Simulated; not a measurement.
# 1T-ZrS2 bilayer, AA: dipole of the cell against applied field, fitted and tested on a withheld row

System: 1T-ZrS2 bilayer, AA, 4 S and 2 Zr in the cell. Cell as run: a = 3.431, b = 3.431, c = 26.366 Å, angles 90.0, 90.0, 120.0°, 6 atoms. From the study “1T-ZrS2 bilayer (AA) in a perpendicular field”.

Method: plane-wave DFT, RPBE-D3(BJ), built-in PAW; response to a field along the normal, atoms held. Semilocal functionals give gaps that are too small, and excitons are not included. The field series itself is without spin-orbit coupling. RPBE with D3(BJ) overbinds, and the relaxed cell is some per cent too small.

The table, with one value held back:

```csv
applied field (V/Å),dipole of the cell (e·Å)
-0.3,-0.1668
-0.1,?
0,0.0000
0.1,0.0556
0.5,0.2783
```

Q: Fit the rows given and predict the dipole of the cell at applied field = -0.1 V/Å.

**Law.** In a weak field the induced dipole is proportional to the field, so the points should lie on a straight line whose intercept is the permanent dipole. In symbols, p = c0 + c1 F, with dipole of the cell in e·Å.

**Fit.** Least squares on 4 rows: the means are 0.075 for F and 0.041775 for the value; the sums about the means are Sxx = 0.3275 and Sxy = 0.182218. So c1 = Sxy/Sxx = 0.556389 and c0 = 0.041775 − c1 × 0.075 = 4.5802e-5.

```csv
applied field (V/Å),computed,fit,computed − fit
-0.3,-0.1668,-0.16687,0.00007
0,0.0000,0.00005,-0.00005
0.1,0.0556,0.05568,-0.00008
0.5,0.2783,0.27824,0.00006
```

The slope, 0.556 e Å²/V, is the response of the cell; times 14.40 eV Å it is a polarisability volume α of 8.01 Å³. Over the cell's area of 10.2 Å², 4πα/A = 9.87 Å, which in a slab model is d (1 − 1/ε).

**Prediction.** At applied field = -0.1 V/Å the law predicts -0.05559 e·Å. The computed value is -0.0556 e·Å, within one unit of its last digit of the prediction. The row lies between fitted rows, so this is an interpolation. The miss is of the size of the rounding of the printed values.

Wall times in the study that this comes from, which may hold more runs than are used here (RPBE-D3(BJ), ZrS2, 6 atoms, k-mesh 18×18×1, cutoff 420 eV), all on 4 threads of Arm Neoverse N1, shared host:

| run | runs | wall time |
| --- | --- | --- |
| SCF, bands and DOS | 2 | 43 s each |
| SCF and bands | 3 | 25 to 28 s each |

[Logs are printed without paths, hosts, clocks, repeated set-up lines and the standing remarks that a program may print on its own settings, such as how far it seeks lower states.]

[Hosts, paths, dates, database ids (printed as entryN), source tags and the programs' standing remarks are cut or masked in the printed files.]

[Maps of the electrostatic potential energy from the program leave out the sawtooth potential of an applied field or a dipole correction, so their vacuum need not be flat; planar profiles and work functions include it.]
